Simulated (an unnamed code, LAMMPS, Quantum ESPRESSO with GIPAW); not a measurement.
# Si4B2Ca5O16: from melt to NMR spectrum, part 2 of 3

LAMMPS, the unnamed code and Quantum ESPRESSO with GIPAW; PBE.

So far: A classical quench; DFT relaxation.

### 3. Field gradients

Nuclei with spin above ½ feel the field gradient, which sets the width and offset of their lines. It is a ground-state property, so one SCF run gives it.

This step: DFT, PBE, plane waves, PAW, scalar-relativistic, field gradients; PAW set soft_1, on the relaxed atoms.

File input.yaml:

```yaml
crystal:
  lattice:
    - [7.12662859, -0.39199332, -0.17049994]
    - [-0.39199332, 7.50663672, 0.27620596]
    - [-0.17049994, 0.27620596, 7.0245354]
  atoms:
    - { symbol: Si, position: [0.04624959, 1.00966286, 0.9445087] }
    - { symbol: Si, position: [0.18773197, 0.68213775, 0.17070023] }
[... 19 atom lines left out ...]
    - { symbol: O, position: [0.7448523, 0.79228662, 0.37460508] }
    - { symbol: O, position: [0.54169293, 0.26253231, 0.78688391] }
    - { symbol: O, position: [0.58261507, 0.05706738, 0.07004962] }
    - { symbol: O, position: [0.87399662, 0.03972562, 0.79488072] }
    - { symbol: O, position: [0.58576893, 0.72919451, 0.67055966] }
    - { symbol: O, position: [0.24282524, 0.02096024, 0.83094568] }
  symmetry: { detect: false }
kpoints:
  mp_grid: { grid: [2, 2, 2] }
scf:
  occupations: { method: fixed }
hamiltonian:
  xc: pbe
  pseudopotentials: { kind: paw, frozen_core: stored, paw: { folder: soft_1 } }
output:
  forces: true
  stress: true
  efg: { quadrupole_moments_barn: { B: 0.04059, Ca: -0.0408, O: -0.02558 } }
  write_density: true
  write_potential: true
  elf: true
  volumetric_format: npy
```

On the command line:

```
$ dft run input.yaml --threads 8 --pin off --max-ram 14336MiB --backend cpu --events-out ev --progress --plain --runs-dir out
```

What it wrote:

```text
[... set-up, SCF cycles and energies left out ...]
--- PAW observables at the nuclei: V_zz in 10²¹ V/m², potentials from the cell's mean, atoms counted from 1 ---
  atom   1  Si V_zz =    -2.784402   η = 0.7500   by run symmetry: not_imposed
            electrostatic potential = -1355.717666 V   contact ρ = none
  atom   2  Si V_zz =    -3.750283   η = 0.8538   by run symmetry: not_imposed
            electrostatic potential = -1355.869418 V   contact ρ = none
  atom   3  Si V_zz =    -2.415310   η = 0.7122   by run symmetry: not_imposed
            electrostatic potential = -1355.339822 V   contact ρ = none
  atom   4  Si V_zz =    -3.523805   η = 0.9355   by run symmetry: not_imposed
            electrostatic potential = -1356.217284 V   contact ρ = none
  atom   5  B  V_zz =    +2.547556   η = 0.0251   by run symmetry: not_imposed   C_q = +2.5003 MHz
            electrostatic potential = -322.182637 V   contact ρ = none
  atom   6  B  V_zz =    +2.469772   η = 0.5201   by run symmetry: not_imposed   C_q = +2.4240 MHz
            electrostatic potential = -320.873488 V   contact ρ = none
  atom   7  Ca V_zz =    +5.292111   η = 0.5289   by run symmetry: not_imposed   C_q = -5.2209 MHz
            electrostatic potential = -2212.928102 V   contact ρ = none
  atom   8  Ca V_zz =    -2.779857   η = 0.3822   by run symmetry: not_imposed   C_q = +2.7424 MHz
            electrostatic potential = -2213.087779 V   contact ρ = none
  atom   9  Ca V_zz =    +3.590731   η = 0.0794   by run symmetry: not_imposed   C_q = -3.5424 MHz
            electrostatic potential = -2213.075657 V   contact ρ = none
  atom  10  Ca V_zz =    -6.721369   η = 0.5716   by run symmetry: not_imposed   C_q = +6.6309 MHz
            electrostatic potential = -2213.558561 V   contact ρ = none
  atom  11  Ca V_zz =    +3.213166   η = 0.2959   by run symmetry: not_imposed   C_q = -3.1699 MHz
            electrostatic potential = -2212.642532 V   contact ρ = none
  atom  12  O  V_zz =   +10.517237   η = 0.0730   by run symmetry: not_imposed   C_q = -6.5051 MHz
            electrostatic potential = -619.754223 V   contact ρ = none
  atom  13  O  V_zz =    +7.750548   η = 0.0487   by run symmetry: not_imposed   C_q = -4.7939 MHz
            electrostatic potential = -619.297445 V   contact ρ = none
  atom  14  O  V_zz =    +5.609215   η = 0.1278   by run symmetry: not_imposed   C_q = -3.4694 MHz
            electrostatic potential = -620.723852 V   contact ρ = none
  atom  15  O  V_zz =    +4.133153   η = 0.4723   by run symmetry: not_imposed   C_q = -2.5564 MHz
            electrostatic potential = -621.192055 V   contact ρ = none
  atom  16  O  V_zz =    +5.006303   η = 0.1830   by run symmetry: not_imposed   C_q = -3.0965 MHz
            electrostatic potential = -620.485566 V   contact ρ = none
  atom  17  O  V_zz =    +8.913964   η = 0.2731   by run symmetry: not_imposed   C_q = -5.5135 MHz
            electrostatic potential = -619.393232 V   contact ρ = none
  atom  18  O  V_zz =    +5.561581   η = 0.3857   by run symmetry: not_imposed   C_q = -3.4400 MHz
            electrostatic potential = -621.111547 V   contact ρ = none
  atom  19  O  V_zz =    +5.144775   η = 0.4507   by run symmetry: not_imposed   C_q = -3.1822 MHz
            electrostatic potential = -620.864713 V   contact ρ = none
  atom  20  O  V_zz =    +8.243714   η = 0.5439   by run symmetry: not_imposed   C_q = -5.0989 MHz
            electrostatic potential = -619.555675 V   contact ρ = none
  atom  21  O  V_zz =    -7.124641   η = 0.6473   by run symmetry: not_imposed   C_q = +4.4067 MHz
            electrostatic potential = -621.098866 V   contact ρ = none
  atom  22  O  V_zz =    -7.215947   η = 0.6336   by run symmetry: not_imposed   C_q = +4.4632 MHz
            electrostatic potential = -621.243647 V   contact ρ = none
  atom  23  O  V_zz =    +8.754617   η = 0.6529   by run symmetry: not_imposed   C_q = -5.4149 MHz
            electrostatic potential = -619.402129 V   contact ρ = none
  atom  24  O  V_zz =    -7.021217   η = 0.5892   by run symmetry: not_imposed   C_q = +4.3428 MHz
            electrostatic potential = -620.856795 V   contact ρ = none
  atom  25  O  V_zz =    +4.231482   η = 0.3504   by run symmetry: not_imposed   C_q = -2.6173 MHz
            electrostatic potential = -620.883443 V   contact ρ = none
  atom  26  O  V_zz =    +5.489780   η = 0.9660   by run symmetry: not_imposed   C_q = -3.3955 MHz
            electrostatic potential = -621.064300 V   contact ρ = none
  atom  27  O  V_zz =    +6.632438   η = 0.8378   by run symmetry: not_imposed   C_q = -4.1023 MHz
            electrostatic potential = -619.719778 V   contact ρ = none
--- Band table (eV; the first three rows and the last of 8) ---
[...]
```

It took 4.6 s on 8 threads of Arm Neoverse V2, shared host; peak memory 1.6 GiB.

The largest coupling is 6.6 MHz, on Ca10 (Ca[6]).

Electrostatic potential energy in the bc plane at fractional x = 0.046, with atoms of Si and Ca and O within 0.2 Å of it. With pseudopotentials it is smooth inside the atoms' cores, unlike the true potential.

Ten even steps from '0' (-36 eV) to '9' (10 eV), each cell a mean:
```
623799999999999986632
413799999999999999841
236899999999999999873
778999999999999999988
999999999999999999999
999999988999999999999
999999988999999999988
789999999999999999877
478999999999999998632
047999999999999997400
037999999999999997300
047999999999999998510
578998889889999999864
889987677314898999988
997676555001688899999
962136556212777778999
850016778767887622588
552138889999988500266
125689999999999720241
```
Columns run along b (7.5 Å; values clipped at the 3rd and 97th percentile), rows up along c (7.0 Å). Atoms in or near the plane, at fractional coordinates: Si at (0.01, 0.94), Ca at (0.96, 0.44), O at (0.49, 0.22), O at (0.15, 0.12), O at (0.81, 0.06).

Valence density in the bc plane at fractional x = 0.046, with atoms of Si and Ca and O within 0.2 Å of it. It is the smooth field of the valence electrons, not physical close to the nuclei.

Ten steps, logarithmic in the rise over the least value, from '0' (0.0 e/Å³) to '9' (7.1 e/Å³), each cell a mean:
```
233321000000001356543
223210000000000123332
333211111000000011123
333211222100011000112
222112333211122110012
111112333211233210001
100001232211233321001
210000111101123221133
631000000000112212467
862100000000001112689
963111000000000013689
862111111221100112578
532111123554211111246
223322235787421111112
245653346898632222111
368975345898533455422
469985334565434688643
468875322232224699853
345543110010113589754
```
Columns run along b (7.5 Å), rows up along c (7.0 Å). Atoms in or near the plane, at fractional coordinates: Si at (0.01, 0.94), Ca at (0.96, 0.44), O at (0.49, 0.22), O at (0.15, 0.12), O at (0.81, 0.06).

### 4. The SCF step for GIPAW

gipaw.x reads the ground state of pw.x, so the SCF is repeated there with files that carry the core reconstruction and a tight threshold.

A patched development version of Quantum ESPRESSO. The PAW files were made with ld1.x from the pslibrary 1.0.0 recipes, with GIPAW reconstruction switched on.

File scf.in:

```
&control
  calculation = 'scf'
  prefix = 'x'
  outdir = './tmp/'
  pseudo_dir = './'
/
&system
  ibrav = 0
  nat = 27
  ntyp = 4
  ecutwfc = 50
  ecutrho = 330
  nbnd = 84
  nosym = .true.
/
&electrons
  conv_thr = 1.0d-09
  mixing_beta = 0.7
  electron_maxstep = 100
/
ATOMIC_SPECIES
  Si 28.085 Si.pbe-n-kjpaw_psl.1.0.0-gipaw.UPF
  B 10.810 B.pbe-n-kjpaw_psl.1.0.0-gipaw.UPF
  Ca 40.078 Ca.pbe-spn-kjpaw_psl.1.0.0-gipaw.UPF
  O 15.999 O.pbe-n-kjpaw_psl.1.0.0-gipaw.UPF
CELL_PARAMETERS angstrom
  7.12662859 -0.39199332 -0.17049994
  -0.39199332 7.50663672 0.27620596
  -0.17049994 0.27620596 7.02453540
ATOMIC_POSITIONS crystal
  Si 0.04624959 1.00966286 0.94450870
  Si 0.18773197 0.68213775 0.17070023
  Si 0.93265616 0.30134998 0.19190747
  Si 0.32090703 0.20968773 0.70099107
  B 0.74382585 0.72139267 0.56416309
  B 0.62551668 0.20866627 0.96530979
  Ca 0.02629506 0.96354024 0.44165352
  Ca 0.86818592 0.35129981 0.67144057
  Ca 0.26740903 0.66041217 0.70216205
  Ca 0.53090683 0.99069662 0.38010999
  Ca 0.66387820 0.77936986 -0.01023894
  O 0.06402875 0.48697267 0.21906504
  O 0.77371023 0.34267152 0.01555835
  O 0.25080681 0.77703554 0.36796813
  O 0.31855310 0.14873979 0.48813622
  O 0.83980818 0.21679576 0.38800928
  O 0.05883793 0.14552503 0.12197698
  O 0.35347647 0.67000563 0.02718980
  O 0.18817762 0.36551741 0.72801368
  O 0.02183491 0.80630324 0.05702114
  O 0.91042658 0.66101276 0.64540917
  O 0.74485230 0.79228662 0.37460508
  O 0.54169293 0.26253231 0.78688391
  O 0.58261507 0.05706738 0.07004962
  O 0.87399662 0.03972562 0.79488072
  O 0.58576893 0.72919451 0.67055966
  O 0.24282524 0.02096024 0.83094568
K_POINTS automatic
  2 2 2 1 1 1
```

On the command line:

```
$ mpirun -np 8 pw.x -nk 2 -in scf.in > scf.out
```

What it wrote:

```text
bravais-lattice index     =            0
     lattice parameter (alat)  =      13.4916  a.u.
     unit-cell volume          =    2523.7913 (a.u.)^3
     number of atoms/cell      =           27
     number of atomic types    =            4
     number of electrons       =       168.00
     number of Kohn-Sham states=           84
     kinetic-energy cutoff     =      50.0000  Ry
     charge density cutoff     =     330.0000  Ry
     scf convergence threshold =      1.0E-09
     mixing beta               =       0.7000
     number of iterations used =            8  plain     mixing
     Exchange-correlation= SLA-PW-PBX-PBC
                           (   1   4   3   4   0   0   0)
[...]
Si                4.00    28.08500     Si( 1.00)
     B                 3.00    10.81000     B ( 1.00)
     Ca               10.00    40.07800     Ca( 1.00)
     O                 6.00    15.99900     O ( 1.00)

     No symmetry found
[...]
number of k points=     4
[...]
Dense  grid:   255419 G-vectors     FFT dimensions: (  80,  90,  80)

     Smooth grid:   120547 G-vectors     FFT dimensions: (  64,  64,  60)

     Check: negative core charge=   -0.000004

     Initial potential from superposition of free atoms

     starting charge     167.9729, renormalised to     168.0000
     Starting wfcs are  128 randomized atomic wfcs

     Self-consistent Calculation

     iteration #  1     ecut=    50.00 Ry     beta= 0.70
     Davidson diagonalization with overlap
     ethr =  1.00E-02,  avg # of iterations =  2.0

     total energy              =   -1541.73615072 Ry
     estimated scf accuracy    <       8.37096043 Ry

     iteration #  2     ecut=    50.00 Ry     beta= 0.70
     Davidson diagonalization with overlap
     ethr =  4.98E-03,  avg # of iterations =  6.0

     total energy              =   -1546.07776114 Ry
     estimated scf accuracy    <       7.07485024 Ry

     iteration #  3     ecut=    50.00 Ry     beta= 0.70
     Davidson diagonalization with overlap
     ethr =  4.21E-03,  avg # of iterations =  2.0

     total energy              =   -1545.40636317 Ry
     estimated scf accuracy    <       1.85147091 Ry

     iteration #  4     ecut=    50.00 Ry     beta= 0.70
     Davidson diagonalization with overlap
     ethr =  1.10E-03,  avg # of iterations =  6.5

     total energy              =   -1548.06329075 Ry
     estimated scf accuracy    <       2.42375762 Ry

     iteration #  5     ecut=    50.00 Ry     beta= 0.70
     Davidson diagonalization with overlap
     ethr =  1.10E-03,  avg # of iterations =  1.0

     total energy              =   -1547.85441340 Ry
     estimated scf accuracy    <       2.35323308 Ry

     iteration #  6     ecut=    50.00 Ry     beta= 0.70
     Davidson diagonalization with overlap
     ethr =  1.10E-03,  avg # of iterations =  1.0

     negative rho (up, down):  8.419E-04 0.000E+00

     total energy              =   -1546.32333828 Ry
     estimated scf accuracy    <       1.95518806 Ry

[...]
negative rho (up, down):  4.344E-04 0.000E+00

[...]
negative rho (up, down):  3.039E-04 0.000E+00

[...]
negative rho (up, down):  2.981E-04 0.000E+00

[...]
negative rho (up, down):  2.564E-04 0.000E+00

[...]
negative rho (up, down):  1.496E-04 0.000E+00

[...]
total energy              =   -1547.39854375 Ry
[...]
iteration # 45     ecut=    50.00 Ry     beta= 0.70
     Davidson diagonalization with overlap
     ethr =  4.61E-11,  avg # of iterations =  2.0

     negative rho (up, down):  3.760E-05 0.000E+00

     total energy              =   -1547.39854373 Ry
     estimated scf accuracy    <       0.00000004 Ry

     iteration # 46     ecut=    50.00 Ry     beta= 0.70
     Davidson diagonalization with overlap
     ethr =  2.24E-11,  avg # of iterations =  5.0

     negative rho (up, down):  3.759E-05 0.000E+00

     total energy              =   -1547.39854375 Ry
     estimated scf accuracy    <       0.00000001 Ry

     iteration # 47     ecut=    50.00 Ry     beta= 0.70
     Davidson diagonalization with overlap
     ethr =  6.81E-12,  avg # of iterations =  5.8

     negative rho (up, down):  3.759E-05 0.000E+00

     End of self-consistent calculation
     [one-electron energies left out]

!    total energy              =   -1547.39854376 Ry
     total all-electron energy =    -11635.165969 Ry
     estimated scf accuracy    <          9.5E-10 Ry

     The total energy is the sum of the following terms:
     one-electron contribution =    -443.16115317 Ry
     hartree contribution      =     308.28025608 Ry
     xc contribution           =    -213.23334450 Ry
     ewald contribution        =    -593.37749461 Ry
     one-center paw contrib.   =    -605.90680756 Ry

     convergence has been achieved in  47 iterations
[...]
JOB DONE.
```

[end of part 2 of 3]

[Banner, clock, file and message-heading lines were taken out of the pw.x and gipaw.x logs.]

[Logs are printed without paths, hosts, clocks, repeated set-up lines and the standing remarks that a program may print on its own settings, such as how far it seeks lower states.]

[Hosts, paths, dates, database ids (printed as entryN), source tags and the programs' standing remarks are cut or masked in the printed files.]

[Where a shifted k mesh is named, it is that of the shielding runs; field gradients and relaxations by the unnamed code can have run on the unshifted mesh.]

[This study's Quantum ESPRESSO runs used a patched development version (8.0dev).]
